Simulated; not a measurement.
Entries from a set of simulations; values are calculated unless marked as measured.

## Ru chain started as a zigzag under tension and compression

The cell holds 2 atoms: 2 Ru. Its edges and angles: a = 9.000 Å, b = 7.500 Å, c = 4.706 Å, α = 90.0°, β = 90.0°, γ = 90.0°. Vacuum lies along a and b. The structure's axis is c.

* method: DFT PBE, plane waves, PAW; relaxation at a fixed period (and 2 further levels or steps)
* program: unnamed code
* settings of one run: stretch 1.3, cutoff 420 eV, 1×1×17 k-mesh, Fermi-Dirac occupations, smearing width 0.05 eV, collinear spin, starting moments 0.52 0.52 μB
* cost: 20 runs, 12 min in all on 4 threads of Arm Neoverse V2, shared host (the runs of this entry)
* notes: The run is spin-polarised, with a total moment of 2.47 μB a cell (absolute 2.48). Values taken over the cell’s volume include its vacuum. No search over magnetic orders was made; another may lie lower.
* relaxed cell length: 3.620 Å
* conductance at period × 0.88: 1.97 G₀
* conductance at period × 1.0: 2.50 G₀
* conductance at period × 1.13: 3.00 G₀
* conductance at period × 1.3: 4.01 G₀
* absolute moment at period × 0.88: 4.38 μB
* absolute moment at period × 1.0: 1.53 μB
* absolute moment at period × 1.3: 2.61 μB

The conductance goes from 1.97 G₀ at the shortest period to 4.01 G₀ at the longest, while the magnetic state changes too. At 0.88 times the period the energy lies 64 meV a cell under that at the relaxed period, with 4.38 μB against 1.53 μB: the relaxation found a local minimum of another magnetic state.

[Hosts, paths, dates, database ids (printed as entryN), source tags and the programs' standing remarks are cut or masked in the printed files.]
